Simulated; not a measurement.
# Electroresistance of Re/BeO/Ir, part 6 of 6

Both polarities of the barrier in Re/BeO/Ir, relaxed and compared. The lower electrode is Re hcp(0001), the upper one Ir fcc(111); the barrier is BeO wurtzite(0001) (whole bilayers). In the first transport cell, after relaxation, the nearest pair of electrode and barrier is Re–O at 2.18 Å, along the normal, at the lower face and Ir–Be at 2.51 Å, along the normal, at the upper one. All share a net of side 2.77 Å, which strains the lower electrode by +0.0 %, the upper one by +1.2 % and the barrier by +2.2 %, against typed lattice constants near PBE's. The first steps treat the bulk electrodes alone.

PBE DFT, plane waves, PAW files (the session's first sound run).

So far. Step 9 (Conductance, polarity Be face on the lower electrode …): G = 9.8e10 S/m² (1/G = 10.2 Ω µm²), 1.1 times the step before of this kind, a change inside the error estimates. The largest error estimate is 79 %, from the leads' potential steps. In the worse lead the potential repeats within 82 meV, which the program flags as too much for a lead, so G carries that doubt. Step 10 (Electroresistance): The two conductances carry error estimates of up to 119 % and 79 %, which the ratio inherits.

**11. The same cell, other settings**

This step: PBE DFT, plane waves, PAW files; ballistic transmission by layer matching between semi-infinite leads; changed: scf.mixing = {"algorithm": "broyden", "beta": 0.95, "ndim": 1, "preconditioner": "none"}.

System of this step: Re/BeO/Ir. The cell holds 27 atoms: 11 Re, 4 O, 4 Be and 8 Ir. Cell: a = 2.770 Å, b = 2.770 Å, c = 63.579 Å, α = 90.0°, β = 90.0°, γ = 120.0°. Regions: left electrode, 11 atoms (11 Re); barrier, 8 atoms (4 O and 4 Be); right electrode, 8 atoms (8 Ir). Vacuum lies along c.

This run repeats an earlier one, its twin (the spectrum run, 8 atomic planes between the electrodes, O face on the lower electrode), with four settings changed (scf.mixing.algorithm, scf.mixing.beta, scf.mixing.ndim, scf.mixing.preconditioner; files written aside). The setting was drawn as a possible misstep, on purpose. Where the input is shown as a difference, that is against the step before, not the twin.

The input, input.yaml:

```yaml
crystal:
  lattice:
    - [2.77, 0.0, 0.0]
    - [-1.385, 2.3988903685, 0.0]
    - [0.0, 0.0, 63.5785143052]
  atoms:
    - { symbol: Re, position: [0.0, 0.0, 0.1101000877] }
    - { symbol: Re, position: [0.33333333, 0.66666667, 0.1453875312] }
    - { symbol: Re, position: [0.0, 0.0, 0.1806749746] }
    - { symbol: Re, position: [0.33333333, 0.66666667, 0.2159624181] }
    - { symbol: Re, position: [0.0, 0.0, 0.2512498615] }
    - { symbol: Re, position: [0.33333333, 0.66666667, 0.286537305] }
    - { symbol: Re, position: [0.0, 0.0, 0.3218247485] }
    - { symbol: Re, position: [0.33333333, 0.66666667, 0.3571121919] }
    - { symbol: Re, position: [0.0, 0.0, 0.3923996354] }
    - { symbol: Re, position: [0.33333333, 0.66666667, 0.4276870789] }
    - { symbol: Re, position: [0.0, 0.0, 0.4612117573] }
    - { symbol: O, position: [0.0, 0.0, 0.4954817487] }
    - { symbol: Be, position: [0.33333333, 0.66666667, 0.5028591701] }
    - { symbol: O, position: [0.33333333, 0.66666667, 0.5294119873] }
    - { symbol: Be, position: [0.0, 0.0, 0.5373620782] }
    - { symbol: O, position: [0.0, 0.0, 0.5637620952] }
    - { symbol: Be, position: [0.33333333, 0.66666667, 0.5716981249] }
    - { symbol: O, position: [0.33333333, 0.66666667, 0.598177155] }
    - { symbol: Be, position: [0.0, 0.0, 0.606047417] }
    - { symbol: Ir, position: [0.0, 0.0, 0.6455859516] }
    - { symbol: Ir, position: [0.33333333, 0.66666667, 0.6801723227] }
    - { symbol: Ir, position: [0.66666667, 0.33333333, 0.715126921] }
    - { symbol: Ir, position: [0.0, 0.0, 0.7500815193] }
    - { symbol: Ir, position: [0.33333333, 0.66666667, 0.7850361175] }
    - { symbol: Ir, position: [0.66666667, 0.33333333, 0.8199907158] }
    - { symbol: Ir, position: [0.0, 0.0, 0.8549453141] }
    - { symbol: Ir, position: [0.33333333, 0.66666667, 0.8898999123] }
kpoints:
  mp_grid: { grid: [12, 12, 1] }
scf:
  occupations: { method: fermi_dirac, width: 0.1 }
  max_iter: 150
  mixing: { algorithm: broyden, beta: 0.95, ndim: 1, preconditioner: none }
hamiltonian:
  xc: pbe
output:
  transmission:
    kmesh: [18, 18]
    e_range: [-2.5, 2.5]
    de: 0.1
    leads: [[4, 6], [23, 24]]
  dos: { projected: true, e_range: [-6, 5], de: 0.05 }
  write_potential: true
  write_density: true
  volumetric_format: npy
```

Launch:

```console
$ dft run input.yaml --threads 4 --pin off --max-ram 12288MiB --backend cpu --events-out ev --progress --plain --runs-dir out
```

Numbers of over 12 decimals in the logs are rounded to 6 here.

The log of the run:

```text
Engine: dft, aarch64-unknown-linux-gnu
Pseudopotentials: kind: paw
Pseudopotential: Re, paw, valence charge 15, recommended cutoff 420 eV (normal), Re.paw
Pseudopotential: O, paw, valence charge 6, recommended cutoff 420 eV (normal), O.paw
Pseudopotential: Be, paw, valence charge 2, recommended cutoff 420 eV (normal), Be.paw
Pseudopotential: Ir, paw, valence charge 17, recommended cutoff 420 eV (normal), Ir.paw
Functional definition: PBE
  parameter kappa = 0.804
  parameter beta = 0.066725
  exchange = pbe_x(kappa = kappa, mu = beta*pi^2/3)
  correlation = pbe_c(beta = beta)
Crystal: 27 atoms, lattice volume = 422.475 Å³
Basis set: ecut = 420 eV, 8289 PW (Γ)
Bands: 200, of which v1, the nominal top of the filled ones, is band 167 counted from 1 (166 counted from 0)
Symmetry: 6 space group operations
Space group: P3m1 (ITA 156), of the structure as read, at distance tolerance 7.5e-5 Å
k-points: 19 of 144 (time reversal used)
Non-local potential: Re, projectors of the file, l = 0: 3, l = 1: 2, l = 2: 2, l = 3: 1
Non-local potential: O, projectors of the file, l = 0: 2, l = 1: 2, l = 2: 1
Non-local potential: Be, projectors of the file, l = 0: 2, l = 1: 2, l = 2: 1
Non-local potential: Ir, projectors of the file, l = 0: 3, l = 1: 2, l = 2: 2, l = 3: 1
PAW form: soft (Blöchl's): semilocal exchange-correlation on the pseudo side does not see the compensation charge
PAW one-centre angular grid: Re, 590 points (default); XC on 64 Gauss nodes
PAW one-centre angular grid: O, 110 points (default); XC on 64 Gauss nodes
PAW one-centre angular grid: Be, 110 points (default); XC on 64 Gauss nodes
PAW one-centre angular grid: Ir, 590 points (default); XC on 64 Gauss nodes
Initial density: superposition of atomic densities (neutral atoms: chi_scale 0, normalization atom), corrected by the library's trained network
Initial wavefunctions: pseudopotential atomic-orbital guess
Functional: x = pbe(κ = 0.804, μ = 0.219515), c = pbe(β = 0.066725)
SCF iter   1: F=—  HF=-217683.084913 eV  |F-HF|=—  |Δ(HF+E_count)|=         —  Δρ=4.26e-2  dr2=2.42e3  ethr=1.77e-3  ⟨swp⟩=7.2  Hψ=15478  notcnv=0  defer=21
SCF iter   2: F=—  HF=-414026.580257 eV  |F-HF|=—  |Δ(HF+E_count)|=    1.96e5  Δρ=2.10e0  dr2=5.81e6  ethr=1.77e-3  ⟨swp⟩=46.0  Hψ=259964  notcnv=2587  defer=473  κ⁻¹=1.0e0(r=1)
SCF iter   3: F=—  HF=-234094.012964 eV  |F-HF|=—  |Δ(HF+E_count)|=    1.80e5  Δρ=1.55e0  dr2=2.73e6  ethr=1.77e-3  ⟨swp⟩=46.0  Hψ=168465  notcnv=263  defer=626  κ⁻¹=1.0e0(r=1)
SCF iter   4: F=—  HF=-8452647.290446 eV  |F-HF|=—  |Δ(HF+E_count)|=    8.22e6  Δρ=3.06e0  dr2=1.38e7  ethr=1.77e-3  ⟨swp⟩=46.0  Hψ=248532  notcnv=3205  defer=595  κ⁻¹=1.0e0(r=1)
SCF iter   5: F=—  HF=-2143595.152439 eV  |F-HF|=—  |Δ(HF+E_count)|=    6.31e6  Δρ=2.73e0  dr2=5.08e6  ethr=1.77e-3  ⟨swp⟩=46.0  Hψ=199491  notcnv=3183  defer=617  κ⁻¹=1.0e0(r=1)
```

It took 10 min on 4 threads of Arm Neoverse V1, shared host; peak memory 2.5 GiB.

Residual by cycle:

cycle, log10 residual and a bar from the least value:
```
        1        3.4 
        2        6.8 ###########################
        3        6.4 ########################
        4        7.1 ##############################
        5        6.7 ###########################
```

The run was cut off at its time limit.

After 5 cycles the residual stands at 5.1e6.

The fault put into the input: mixing far too strong (scf.mixing).

**12. What came out**

```json
{"conductance, O face on the lower electrode": "8.8e10 S/m²", "conductance, Be face on the lower electrode": "9.8e10 S/m²"}
```

In words: The two polarities differ in conductance by a factor of 1.1, which is small. The polarity here is that of growth: the two cells are two junctions, and whether a field could switch one into the other isn't tested. The program's largest error estimate on these conductances is 119 %, from the leads' potential steps, in the run that gave 8.8e10 S/m², so that value may be off by a large factor, and what is derived from it shares the doubt. In 2 of these 2 runs a lead's potential steps by more than 25 meV, which the program flags as too much. No spin-orbit coupling, phonons, disorder or image charges enter; the interfaces are ordered, one cell wide and lattice-matched by strain. Semilocal gaps are too small, which can bring a band edge of the barrier nearer to the Fermi level than it is.

[Logs are printed without paths, hosts, clocks, repeated set-up lines and the standing remarks that a program may print on its own settings, such as how far it seeks lower states.]

[Hosts, paths, dates, database ids (printed as entryN), source tags and the programs' standing remarks are cut or masked in the printed files.]
